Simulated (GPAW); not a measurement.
**1T-SbSBr monolayer: simulated STM images**

What would a tunnelling microscope show on 1T-SbSBr monolayer?

Method: GPAW, PAW setups; layer in a repeated cell with vacuum, relaxation of atoms and in-plane cell, in the first sound run; inputs show where later runs differ, in GPAW 26.7.0.

## (1) Set-up

The cell holds 3 atoms: 1 Br, 1 Sb and 1 S. Its edges and angles: a = 4.056 Å, b = 4.056 Å, c = 16.802 Å, α = 90.0°, β = 90.0°, γ = 120.0°. Vacuum lies along c.

Coordinates:

```cif
data_structure
_symmetry_space_group_name_H-M 'P 1'
_symmetry_Int_Tables_number 1
_cell_length_a 4.0563
_cell_length_b 4.0563
_cell_length_c 16.8018
_cell_angle_alpha 90.000
_cell_angle_beta 90.000
_cell_angle_gamma 120.000
_cell_volume 239.41
loop_
_atom_site_label
_atom_site_type_symbol
_atom_site_fract_x
_atom_site_fract_y
_atom_site_fract_z
_atom_site_occupancy
Br1 Br 0.66667 0.33333 0.41662 1
Sb2 Sb 0.00000 0.00000 0.51133 1
S3 S 0.33333 0.66667 0.58338 1
```

## (2) Relaxing the atoms

Forces are removed first; all later runs use this geometry.

Input file run.py:

```python
import json
import numpy as np
from ase import Atoms
from ase.filters import FrechetCellFilter
from ase.optimize import BFGS
from gpaw import GPAW, PW

slab = Atoms(
    ['Br', 'Sb', 'S'],
    positions=[
        [2.02813, 1.17094, 7.00000],
        [0.00000, 0.00000, 8.59131],
        [-0.00000, 2.34188, 9.80175]],
    cell=[[4.05625, 0.0, 0.0], [-2.02813, 3.51282, 0.0], [0.0, 0.0, 16.8018]],
    pbc=[True, True, True])

slab.calc = GPAW(mode=PW(600), xc='PBE', kpts={'size': (9, 9, 1), 'gamma': True},
                 occupations={'name': 'fermi-dirac', 'width': 0.05}, nbands='160%',
                 convergence={'density': 1e-05}, maxiter=200,
                 symmetry={'tolerance': 1e-3}, txt='slab.txt')
result = {}
# The in-plane cell is free; stress needs a cell that repeats along all three vectors
path = []
opt = BFGS(FrechetCellFilter(slab, mask=[1, 1, 0, 0, 0, 1]), maxstep=0.2)
opt.attach(lambda: path.append((slab.get_potential_energy(), slab.positions.tolist(), slab.get_forces().tolist())))
result['relaxed'] = bool(opt.run(fmax=0.02, steps=45))
result['path'] = path
result['cell'] = slab.cell.tolist()
print('in-plane lattice', slab.cell.cellpar().round(4)[[0, 1, 5]])
energy = slab.get_potential_energy()
fermi = slab.calc.get_fermi_level()
v = slab.calc.get_electrostatic_potential().mean((0, 1)) - fermi
n = slab.calc.get_pseudo_density().mean((0, 1))
L = slab.cell[2, 2]
z = np.arange(len(v)) * L / len(v)
low, high = slab.positions[:, 2].min(), slab.positions[:, 2].max()
below, above = np.interp([low - 4.8, high + 4.8], z, v)
slopes = [np.interp(x, z, np.gradient(v, z)) for x in (low - 4.8, high + 4.8)]
eps = np.array([[slab.calc.get_eigenvalues(k, s) for k in range(len(slab.calc.get_ibz_k_points()))]
                for s in range(slab.calc.get_number_of_spins())]) - fermi
top, bottom = eps[eps < 0].max(), eps[eps > 0].min()
dipole = slab.get_dipole_moment()[2]
print(f'energy {energy:.4f} eV, Fermi level {fermi:.4f} eV, dipole {dipole:.5f} e A')
print(f'potential 4.8 A off the faces, from the Fermi level: lower {below:.4f} eV, upper {above:.4f} eV')
print(f'slope of the potential there: lower {slopes[0]:.5f}, upper {slopes[1]:.5f} eV/A')
print(f'nearest levels on the mesh: {top:.4f} and {bottom:.4f} eV')
print('magnetic moment', round(slab.get_magnetic_moment(), 3))
result.update(energy=energy, fermi=fermi, dipole=dipole, below=below, above=above, slopes=slopes, edges=[top, bottom],
              z=z.tolist(), v=v.tolist(), n=n.tolist(), positions=slab.positions.tolist(),
              forces=slab.get_forces(apply_constraint=False).tolist(), moments=slab.get_magnetic_moments().tolist())
json.dump(result, open('result.json', 'w'))
```

Launch:

```bash
> OMP_NUM_THREADS=1 OPENBLAS_NUM_THREADS=1 python run.py
```

Output:

```text
Step          Energy          fmax
BFGS:    0      -10.994134        1.687848
BFGS:    1      -11.067005        1.423510
BFGS:    2      -11.237705        0.370561
BFGS:    3      -11.247744        0.319986
BFGS:    4      -11.257672        0.391054
BFGS:    5      -11.274949        0.426294
BFGS:    6      -11.296684        0.358479
BFGS:    7      -11.312068        0.190483
BFGS:    8      -11.317528        0.083595
BFGS:    9      -11.317976        0.054427
BFGS:   10      -11.318060        0.037406
BFGS:   11      -11.318118        0.008400
in-plane lattice [  3.9871   3.9871 120.    ]
energy -11.3181 eV, Fermi level -1.8794 eV, dipole 0.01174 e A
potential 4.8 A off the faces, from the Fermi level: lower 5.4844 eV, upper 5.4484 eV
slope of the potential there: lower 0.00924, upper 0.00929 eV/A
nearest levels on the mesh: -0.7296 and 0.6299 eV
magnetic moment 0.0
```

Elapsed: 5.6 min, on 1 thread of Intel Xeon Platinum 8488C (Sapphire Rapids), shared host; peak memory 0.38 GiB.

This step gave:

```
dipole along the normal                    : 0.01174 e·Å
levels nearest the Fermi level on the mesh : -0.7296, 0.6299 eV from the Fermi level
```

Table of electrostatic potential energy of an electron (without an applied field's), less the Fermi level, planar mean by z:

```csv
z (Å),"electrostatic potential energy of an electron (without an applied field's), less the Fermi level, planar mean (eV)"
0.0,5.47
0.5,5.47
1.0,5.48
1.5,5.48
2.0,5.49
2.5,5.49
3.0,5.49
3.5,5.50
4.0,5.50
4.5,5.47
5.0,5.35
5.5,4.68
6.0,1.46
6.5,-7.79
7.0,-7.22
7.5,-0.738
8.0,-4.13
8.5,-14.1
9.0,-11.0
9.5,-5.97
10.0,-11.4
10.5,-1.91
11.0,3.72
11.5,5.06
12.0,5.35
12.5,5.41
13.0,5.43
13.5,5.44
14.0,5.44
14.5,5.45
15.0,5.45
15.5,5.45
16.0,5.46
16.5,5.46
```

Table of pseudo valence density, planar mean by z:

```csv
z (Å),"pseudo valence density, planar mean (e/Å³)"
0.00,0
0.53,0
0.88,0
1.40,0
1.75,0
2.28,1.7e-6
2.63,5.0e-6
3.15,2.6e-5
3.68,1.4e-4
4.03,4.2e-4
4.55,0.00222
4.90,0.00686
5.43,0.0374
5.78,0.108
6.30,0.286
6.83,0.288
7.18,0.311
7.70,0.218
8.05,0.305
8.58,1.12
8.93,0.804
9.45,0.369
9.80,0.334
10.33,0.281
10.85,0.127
11.20,0.0477
11.73,0.00934
12.08,0.00314
12.60,6.2e-4
12.95,2.1e-4
13.48,4.4e-5
14.00,9.1e-6
14.35,3.2e-6
14.88,0
15.23,0
15.75,0
16.10,0
16.63,0
```

The relaxation lowered the energy of the cell by 0.324 eV (energies extrapolated to zero smearing; the optimiser's log prints free energies). The largest force left on a free atom is 0.0084 eV/Å.

## (3) The slab's potential

With the geometry fixed, the planar mean of the potential gives the vacuum level on each side.

This step: GPAW, PAW setups; slab in vacuum (GPAW 26.7.0).

The cell differs from the one that the last finished run ended in (c 16.802 → 17.312 Å).

Input file run.py:

```python
import json
import numpy as np
from ase import Atoms
from ase.dft.stm import STM
from gpaw import GPAW, PW

slab = Atoms(
    ['Br', 'Sb', 'S'],
    positions=[
        [1.99355, 1.15097, 7.00000],
        [-0.00000, -0.00000, 8.93299],
        [-0.00000, 2.30195, 10.31242]],
    cell=[[3.98708, -0.0, 0.0], [-1.99355, 3.45292, 0.0], [0.0, 0.0, 17.3124]],
    pbc=[True, True, False])

slab.calc = GPAW(mode=PW(400), xc='PBE', kpts={'size': (9, 9, 1), 'gamma': True},
                 occupations={'name': 'fermi-dirac', 'width': 0.05}, nbands='160%',
                 convergence={'density': 1e-05}, maxiter=200,
                 poissonsolver={'dipolelayer': 'xy'},
                 symmetry={'tolerance': 1e-3}, txt='slab.txt')
result = {}
energy = slab.get_potential_energy()
fermi = slab.calc.get_fermi_level()
v = slab.calc.get_electrostatic_potential().mean((0, 1)) - fermi
n = slab.calc.get_pseudo_density().mean((0, 1))
L = slab.cell[2, 2]
z = np.arange(len(v)) * L / len(v)
low, high = slab.positions[:, 2].min(), slab.positions[:, 2].max()
below, above = np.interp([low - 4.8, high + 4.8], z, v)
slopes = [np.interp(x, z, np.gradient(v, z)) for x in (low - 4.8, high + 4.8)]
eps = np.array([[slab.calc.get_eigenvalues(k, s) for k in range(len(slab.calc.get_ibz_k_points()))]
                for s in range(slab.calc.get_number_of_spins())]) - fermi
top, bottom = eps[eps < 0].max(), eps[eps > 0].min()
dipole = slab.get_dipole_moment()[2]
print(f'energy {energy:.4f} eV, Fermi level {fermi:.4f} eV, dipole {dipole:.5f} e A')
print(f'potential 4.8 A off the faces, from the Fermi level: lower {below:.4f} eV, upper {above:.4f} eV')
print(f'slope of the potential there: lower {slopes[0]:.5f}, upper {slopes[1]:.5f} eV/A')
print(f'nearest levels on the mesh: {top:.4f} and {bottom:.4f} eV')
print('magnetic moment', round(slab.get_magnetic_moment(), 3))
result.update(energy=energy, fermi=fermi, dipole=dipole, below=below, above=above, slopes=slopes, edges=[top, bottom],
              z=z.tolist(), v=v.tolist(), n=n.tolist(), positions=slab.positions.tolist(),
              forces=slab.get_forces(apply_constraint=False).tolist(), moments=slab.get_magnetic_moments().tolist())

# Images need the states of the whole zone, up to time reversal
slab.calc = slab.calc.fixed_density(symmetry={'point_group': False}, txt='states.txt', nbands='250%',
                                    convergence={'bands': 'CBM+1.3'})
stm = STM(slab)
result['stm'] = []
for bias in [-1.0, 1.0]:
    height = high + 3.0
    current = stm.get_averaged_current(bias, height)
    x, y, h = stm.scan(bias, current)
    i, f = divmod(height / L * stm.ldos.shape[2], 1)
    I = abs((1 - f) * stm.ldos[:, :, int(i)] + f * stm.ldos[:, :, int(i) + 1])
    print(f'bias {bias} V: mean current at 3.0 A {current:.4e}, corrugation {np.ptp(h):.4f} A')
    result['stm'].append(dict(bias=bias, current=current, h=(h - high).tolist(), I=I.tolist()))
json.dump(result, open('result.json', 'w'))
```

Output:

```text
energy -11.1773 eV, Fermi level -1.9851 eV, dipole 0.00800 e A
potential 4.8 A off the faces, from the Fermi level: lower 5.5207 eV, upper 5.4134 eV
slope of the potential there: lower -0.00003, upper 0.00005 eV/A
nearest levels on the mesh: -0.7308 and 0.6312 eV
magnetic moment 0.0
bias -1.0 V: mean current at 3.0 A 1.7515e-05, corrugation 0.5919 A
bias 1.0 V: mean current at 3.0 A 2.3442e-08, corrugation 2.2809 A
```

Wall time 56 s (1 thread); peak memory 0.38 GiB.

This step gave:

```
dipole along the normal                    : 0.008000 e·Å
levels nearest the Fermi level on the mesh : -0.7308, 0.6312 eV from the Fermi level
upper work function                        : 5.413 eV
lower work function                        : 5.521 eV
corrugation -1                             : 0.5919 Å
corrugation 1                              : 2.281 Å
upper ionisation energy                    : 6.144 eV
```

Table of electrostatic potential energy of an electron (without an applied field's), less the Fermi level, planar mean by z:

z (Å), electrostatic potential energy of an electron (without an applied field's), less the Fermi level, planar mean (eV) and a bar from the least value:
```
      0.0        5.5 ##############################
      0.5        5.5 ##############################
      1.0        5.5 ##############################
      1.5        5.5 ##############################
      2.0        5.5 ##############################
      2.5        5.5 ##############################
      3.0        5.5 ##############################
      3.5        5.5 ##############################
      4.0        5.5 ##############################
      4.5        5.5 ##############################
      5.0        5.5 ##############################
      5.5        5.2 ##############################
      6.0        3.8 ############################
      6.5       -1.9 ###################
      7.0      -10.0 #######
      7.5       -3.4 #################
      8.0       -1.0 #####################
      8.5       -8.4 ##########
      9.0      -15.1 
      9.5       -7.4 ###########
     10.0       -8.2 ##########
     10.5       -8.6 #########
     11.0        1.4 ########################
     11.5        4.5 #############################
     12.0        5.2 ##############################
     12.5        5.4 ##############################
     13.0        5.4 ##############################
     13.5        5.4 ##############################
     14.0        5.4 ##############################
     14.5        5.4 ##############################
     15.0        5.4 ##############################
     15.5        5.4 ##############################
     16.0        5.4 ##############################
     16.5        5.4 ##############################
     17.0        5.4 ##############################
```

Table of pseudo valence density, planar mean by z:

```csv
z (Å),"pseudo valence density, planar mean (e/Å³)"
3,6.8e-6
4,1.6e-4
5,0.00388
6,0.0942
7,0.284
8,0.219
9,1.07
10,0.347
11,0.174
12,0.0102
13,4.5e-4
14,2.3e-5
```

Tip height over the top atom over a1 and a2. Sample bias -1 V, constant current at the mean current 3.0 Å over the top atom.

Values in Å, 12 rows by 16 columns, each cell a mean:
```
2.71 2.78 2.86 2.94 3.02 3.07 3.10 3.12 3.11 3.09 3.06 3.00 2.91 2.83 2.75 2.70
2.80 2.89 2.98 3.05 3.12 3.16 3.18 3.19 3.17 3.13 3.08 3.02 2.92 2.83 2.76 2.74
2.90 2.99 3.07 3.14 3.20 3.23 3.24 3.23 3.20 3.14 3.08 3.01 2.90 2.82 2.78 2.81
2.99 3.07 3.14 3.20 3.24 3.25 3.25 3.23 3.18 3.12 3.05 2.96 2.85 2.80 2.82 2.88
3.04 3.11 3.17 3.22 3.24 3.25 3.23 3.20 3.13 3.06 2.98 2.89 2.81 2.80 2.85 2.93
3.06 3.12 3.17 3.20 3.22 3.21 3.18 3.13 3.06 2.98 2.89 2.81 2.76 2.80 2.87 2.97
3.05 3.09 3.12 3.14 3.14 3.12 3.08 3.03 2.94 2.85 2.77 2.71 2.73 2.80 2.88 2.97
3.00 3.04 3.06 3.06 3.05 3.02 2.97 2.90 2.82 2.75 2.69 2.67 2.72 2.80 2.87 2.94
2.93 2.95 2.96 2.96 2.93 2.89 2.85 2.80 2.75 2.71 2.69 2.70 2.74 2.79 2.84 2.88
2.83 2.83 2.83 2.83 2.81 2.80 2.80 2.79 2.80 2.80 2.80 2.79 2.79 2.79 2.80 2.81
2.73 2.73 2.75 2.77 2.80 2.83 2.87 2.89 2.91 2.91 2.90 2.87 2.84 2.81 2.77 2.75
2.67 2.70 2.75 2.81 2.88 2.94 2.99 3.01 3.02 3.02 2.99 2.95 2.88 2.82 2.76 2.70
```
Columns: a1 from 0 to 0.95; rows upwards: a2 from 0 to 0.95.

Local density of states summed over the bias window over a1 and a2. Sample bias -1 V, constant height 3.0 Å over the top atom.

Ten even steps from '0' (0.91 × 1e-5 arbitrary) to '9' (3.75 × 1e-5 arbitrary):
```
00011234455443211000
00123445666544321000
01234567777654321000
11345678887654311000
12456889988654211001
23467899987643210001
24578999987542110011
34678999876432100012
35678888765321000012
35677877653211000112
34566665432110000112
34455544321100000112
23444432211000000112
22333221100000000011
11221111000000000011
11111100000000000001
00000000001111000000
00000001111111110000
00000111222222111000
00001122333332211000
```
Columns: a1 from 0 to 0.95; rows upwards: a2 from 0 to 0.95.

Tip height over the top atom over a1 and a2. Sample bias 1 V, constant current at the mean current 3.0 Å over the top atom.

Values in Å, 12 rows by 16 columns, each cell a mean:
```
3.35 3.29 3.19 2.99 2.23 2.11 2.23 2.42 2.39 2.15 1.88 2.63 3.09 3.23 3.31 3.35
3.24 3.13 2.73 1.87 2.24 2.58 2.73 2.77 2.67 2.43 1.61 2.47 3.10 3.22 3.28 3.29
3.05 2.53 1.87 2.36 2.75 2.87 2.90 2.88 2.76 2.48 1.68 2.52 3.07 3.20 3.26 3.22
2.65 2.11 2.47 2.78 2.91 2.97 2.96 2.89 2.71 2.30 2.23 2.79 3.08 3.19 3.16 3.03
1.76 2.30 2.68 2.85 2.93 2.94 2.89 2.79 2.46 1.95 2.36 2.96 3.13 3.15 3.05 2.83
1.84 2.43 2.68 2.80 2.84 2.81 2.70 2.49 2.02 2.37 2.89 3.08 3.13 3.10 2.95 2.58
1.62 2.15 2.39 2.48 2.46 2.30 1.98 1.99 2.67 2.99 3.10 3.10 3.10 3.09 2.94 2.58
2.41 2.06 1.74 1.70 1.93 2.40 2.56 2.81 3.04 3.10 3.09 3.08 3.11 3.09 2.96 2.82
2.97 2.97 2.97 2.96 2.96 3.00 3.05 3.11 3.12 3.10 3.09 3.10 3.12 3.13 3.07 3.01
3.21 3.23 3.22 3.21 3.20 3.19 3.16 3.13 3.09 3.09 3.09 3.10 3.14 3.18 3.20 3.21
3.32 3.33 3.29 3.27 3.22 3.12 3.02 2.89 2.81 2.83 2.88 2.98 3.10 3.21 3.26 3.29
3.39 3.36 3.29 3.22 3.06 2.88 2.27 2.00 2.02 1.91 2.38 2.87 3.06 3.21 3.29 3.35
```
Columns: a1 from 0 to 0.95; rows upwards: a2 from 0 to 0.95.

Local density of states summed over the bias window over a1 and a2. Sample bias 1 V, constant height 3.0 Å over the top atom.

Ten even steps from '_' (0.03 × 1e-8 arbitrary) to '@' (7.83 × 1e-8 arbitrary):
```
@@%%**++--..________________..--++**%%@@
%%**++--..__________________..--++**%%%%
**++--::____________________::--++**####
==--..________......________..--==**##**
--..________..::::..________..--==****==
::________..::::::..________::--==++==--
..______..::::::::..______..::--====--::
________..::::::..________..::--==--::..
________........________..::--====--::..
______________________..::----==----::..
____________________..::--========--::..
__________________..::--==========--::..
..____________....::--============--::..
::....::....::::::----==========----::::
------------------================------
==++++++============--======--==========
************++==----------------==++****
%%%%%%####**==--::::::::::::::--==**####
@@@@%%##**==--::............::--==**##%%
@@@@%%**==--::..__________..::--==**%%@@
```
Columns: a1 from 0 to 0.95; rows upwards: a2 from 0 to 0.95.

The layer is gapped, so the Fermi level lies somewhere inside the gap, set by smearing and numerics, and these work functions are no property of the material; the band edges below the vacuum level are. The potential is flat to 5.4e-5 eV/Å where it is read, so the vacuum is wide enough.

## (4) Outcome

* work function, upper and lower face (Fermi level placed in the gap by the smearing): 5.413 and 5.521 eV
* ionisation energy from the upper face (highest filled level on the mesh): 6.14 eV
* electron affinity from the upper face (lowest empty Kohn-Sham level on the mesh): 4.78 eV
* dipole along the normal: 0.00800 e Å
* corrugation at -1 V: 0.592 Å
* corrugation at 1 V: 2.28 Å as printed, 1.4 Å or less without short-wave noise

In words: At 1 V GPAW's map carries short-wave noise, which can't be real at this height: without waves under 1.5 Å it spans 1.4 Å against 2.3 Å printed. The reading below uses the filtered value, which may still be too high. The corrugation at constant current is largest at 1 V, where the tip height varies by 1.4 Å over the cell. Negative sample bias images filled states, positive bias empty ones. The two faces differ by 0.11 eV, the step that the slab's dipole makes (e p/(ε0 A) gives 0.11 eV), so the dipole layer is needed. The levels nearest the Fermi level on the mesh lie 1.36 eV apart, so the slab is gapped there: the smearing puts the Fermi level inside the gap, and from either face the ionisation energy is the work function plus 0.73 eV. Both are Kohn-Sham levels on the mesh, and semilocal gaps are too small, so the affinity tends to come out too large and the ionisation energy too small. The images are of Tersoff-Hamann type: an s-wave tip, no tip-sample forces, heights closer than in a microscope. With elements this heavy, spin-orbit coupling can move band edges by tenths of an eV. The relaxation of atoms and cell ran in a fully periodic cell without the dipole layer, so the atoms of this polar layer felt a small spurious field. Biases count from a Fermi level whose place in the gap is arbitrary, so only their reach past the band edges has a meaning. The layer's cell and atoms come from the relaxation; spin-orbit coupling and temperature are left out.

[Logs are printed without paths, hosts, clocks, repeated set-up lines and the standing remarks that a program may print on its own settings, such as how far it seeks lower states.]

[Hosts, paths, dates, database ids (printed as entryN), source tags and the programs' standing remarks are cut or masked in the printed files.]
